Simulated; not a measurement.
# Tl2MoBr6 (started from the K2PtCl6 type) (Fm-3m): how robust is the cRPA U?, part 2 of 2

Wanted: the sensitivity and cost of U and J for Tl2MoBr6 (started from the K2PtCl6 type) (Fm-3m).

Constrained RPA on LDA, plane waves, PAW.

So far. Step 2 (Base: Mo t2g, bands v1 to c2, 2×2×2 mesh, medium …): On the Mo t2g shell, screening brings the on-site interaction from 10.0 eV down to U = 1.92 eV. Step 3 (Changed: 4×4×4 mesh): On the Mo t2g shell, screening brings the on-site interaction from 9.7 eV down to U = 1.95 eV.

The structure was built from a prototype and need not be the compound's stable phase.

## 7. Changed: potentials

The input, input.yaml:

```yaml
crystal:
  lattice:
    - [0.0, 4.94866847, 4.94866847]
    - [4.94866847, 0.0, 4.94866847]
    - [4.94866847, 4.94866847, 0.0]
  atoms:
    - { symbol: Tl, position: [0.25, 0.25, 0.25] }
    - { symbol: Tl, position: [0.75, 0.75, 0.75] }
    - { symbol: Mo, position: [0.0, 0.0, 0.0] }
    - { symbol: Br, position: [0.2505093822, 0.2505093822, 0.7494906178] }
    - { symbol: Br, position: [0.7494906178, 0.7494906178, 0.2505093822] }
    - { symbol: Br, position: [0.2505093822, 0.7494906178, 0.2505093822] }
    - { symbol: Br, position: [0.7494906178, 0.2505093822, 0.7494906178] }
    - { symbol: Br, position: [0.7494906178, 0.2505093822, 0.2505093822] }
    - { symbol: Br, position: [0.2505093822, 0.7494906178, 0.7494906178] }
kpoints:
  mp_grid: { grid: [4, 4, 4] }
hamiltonian:
  xc: lda
  pseudopotentials: { kind: paw, source: dft }
scf:
  occupations: { method: gaussian, width: 0.08 }
  n_extra_bands: 19
  max_iter: 150
  lower_state_search: "off"
output:
  crpa:
    kmesh: [2, 2, 2]
    target_bands: [v1, c2]
    projections: [{ species: Mo, l: d, shell: 4, orbitals: [dxz, dyz, dxy] }]
```

Started as:

```console
> dft run input.yaml --threads 4 --pin off --max-ram 14745MiB --backend cpu --events-out ev --progress --plain --runs-dir out
```

Numbers of over 12 decimals in the logs are rounded to 6 here.

What it wrote:

```text
[...]
Crystal: 9 atoms, lattice volume = 242.379 Å³
Basis set: ecut = 680 eV, 9721 PW (Γ)
Bands: 98, of which v1, the nominal top of the filled ones, is band 79 counted from 1 (78 counted from 0)
Symmetry: 48 space group operations
[...]
k-points: 8 of 64
[...]
k-point 7: bands = [... 75 lower, 6.8173, 7.1154, 7.1154, 9.2435, 9.2435, 9.4781, 11.0815, 11.5202, ... 15 higher]
[...]
χ-basis size per q: N_G = 846..893
[...]
Site 2, 4D, 3 of 5 d orbitals (Wannier functions 1, 2, 3; wannier90's mr 2, 3, 5):
      screened: U = 1.9240 eV, U' = 1.4214 eV, J = 0.2242 eV
      screened, to within: U = 2.2e-3 eV, U' = 2.2e-3 eV, J = 3.6e-4 eV
      bare: V = 9.9715 eV, V' = 9.2249 eV, J = 0.3304 eV
[...]
[key lines of the parts left out:]
SCF converged after 10 iterations
Free energy (F): -69637.727428 eV
Fermi energy:    8.977501 eV
```

Elapsed: 2.2 min, on 4 threads of Arm Neoverse V1, shared host; peak memory 2 GiB; 8.3 min of CPU time.

Numbers from this step:

| Property | Result |
| --- | --- |
| U | 1.924 eV |
| U prime (inter-orbital) | 1.421 eV |
| J | 0.2242 eV |
| bare V | 9.972 eV |
| bare J | 0.3304 eV |
| stated bound on U | 0.002136 eV |
| U over bare V | 0.1930 |
| electrons in the window | 2.000 |
| head of the constrained inverse dielectric matrix | 0.1176 |
| least eigenvalue of the projection's overlap | 0.6018 |
| target functions | 3 |
| bands in the sums | 162 |
| width of the target bands | 0.9726 eV |
| weight of the projected orbitals in the window | 0.6949 |

On the Mo t2g shell, screening brings the on-site interaction from 10.0 eV down to U = 1.92 eV.

## 8. Changed: volume +3 %

The cell differs from the one that the last finished run ended in (a 6.998 → 7.068 Å, b 6.998 → 7.068 Å, c 6.998 → 7.068 Å).

Changes to input.yaml since step 7:

```diff
@@ -2,5 +2,5 @@
   lattice:
-    - [0.0, 4.94866847, 4.94866847]
-    - [4.94866847, 0.0, 4.94866847]
-    - [4.94866847, 4.94866847, 0.0]
+    - [0.0, 4.9976683742, 4.9976683742]
+    - [4.9976683742, 0.0, 4.9976683742]
+    - [4.9976683742, 4.9976683742, 0.0]
   atoms:
@@ -19,3 +19,2 @@
   xc: lda
-  pseudopotentials: { kind: paw, source: dft }
 scf:
@@ -30 +29,6 @@
     projections: [{ species: Mo, l: d, shell: 4, orbitals: [dxz, dyz, dxy] }]
+  local_orbitals:
+    kmesh: [4, 4, 4]
+    orbitals: [{ species: Mo, l: d, shell: 4, orbitals: [dxz, dyz, dxy] }]
+    window: { bands: [v1, c2] }
+    seedname: lo
```

What it wrote:

```text
[...]
Crystal: 9 atoms, lattice volume = 249.650 Å³
Basis set: ecut = 420 eV, 4909 PW (Γ)
Bands: 60, of which v1, the nominal top of the filled ones, is band 41 counted from 1 (40 counted from 0)
Symmetry: 48 space group operations
[...]
k-points: 8 of 64
[...]
k-point 7: bands = [... 37 lower, 4.1911, 4.5059, 4.5059, 6.5777, 6.5777, 6.8007, 8.3692, 8.8636, ... 15 higher]
[...]
χ-basis size per q: N_G = 886..934
[...]
Site 2, 4D, 3 of 5 d orbitals (Wannier functions 1, 2, 3; wannier90's mr 2, 3, 5):
      screened: U = 1.9697 eV, U' = 1.4570 eV, J = 0.2291 eV
      screened, to within: U = 4.4e-3 eV, U' = 4.4e-3 eV, J = 5.0e-4 eV
      bare: V = 10.0838 eV, V' = 9.3251 eV, J = 0.3375 eV
[...]
[key lines of the parts left out:]
SCF converged after 8 iterations
Free energy (F): -43304.505308 eV
Fermi energy:    6.333789 eV
```

Wall time 31 s (4 threads); peak memory 1.2 GiB.

Numbers from this step:

```
U                                                 : 1.970 eV
U prime (inter-orbital)                           : 1.457 eV
J                                                 : 0.2291 eV
bare V                                            : 10.08 eV
bare J                                            : 0.3375 eV
stated bound on U                                 : 0.004303 eV
U over bare V                                     : 0.1953
electrons in the window                           : 2.000
head of the constrained inverse dielectric matrix : 0.1230
least eigenvalue of the projection's overlap      : 0.6123
target functions                                  : 3
bands in the sums                                 : 86
r.m.s. miss of the model bands                    : 0.004481 eV
width of the target bands                         : 0.9036 eV
weight of the projected orbitals in the window    : 0.6979
```

On the Mo t2g shell, screening brings the on-site interaction from 10.1 eV down to U = 1.97 eV.

## 9. Side by side

Times are wall times on 4 threads of Arm Neoverse V1, shared host, good to a factor of about two.

```tsv
run	bare V (eV)	U (eV)	J (eV)	bound on U (eV)	width (eV)	time
target window	9.97	1.923	0.225	0.0041	0.97	27 s
4×4×4 mesh	9.69	1.952	0.219	0.0043	0.97	2.9 min
potentials	9.97	1.924	0.224	0.0021	0.97	2.2 min
volume +3 %	10.08	1.970	0.229	0.0043	0.90	31 s
```

## 10. Outcome

```yaml
target_window: U 1.92 eV, J 0.22 eV
4x4x4_mesh: U 1.95 eV, J 0.22 eV
potentials: U 1.92 eV, J 0.22 eV
volume_plus_3: U 1.97 eV, J 0.23 eV
```

In words: 4×4×4 mesh moves U by +0.03 eV at 6.4 times the time. Potentials moves U by +0.002 eV (within the solver's bounds, for the mean over orbitals) at 4.8 times the time. Volume +3 % moves U by +0.05 eV. The printed bound covers the solver alone, not the mesh. The parent state is non-magnetic and the interaction static (zero frequency); U depends on the window and the orbitals, so it belongs to this model alone. Spin-orbit coupling, which is strong for atoms this heavy, is left out. Coarse meshes can leave U off its limit, most where the target bands are metallic.

[Paths, hosts, dates, memory and timing lines, banners, echoed tables and standing remarks are left out of the program output.]

[Logs are printed without paths, hosts, clocks, repeated set-up lines and the standing remarks that a program may print on its own settings, such as how far it seeks lower states.]

[Runs of the session that timed out or met a known fault of the program may be left out.]

[Hosts, paths, dates, database ids (printed as entryN), source tags and the programs' standing remarks are cut or masked in the printed files.]
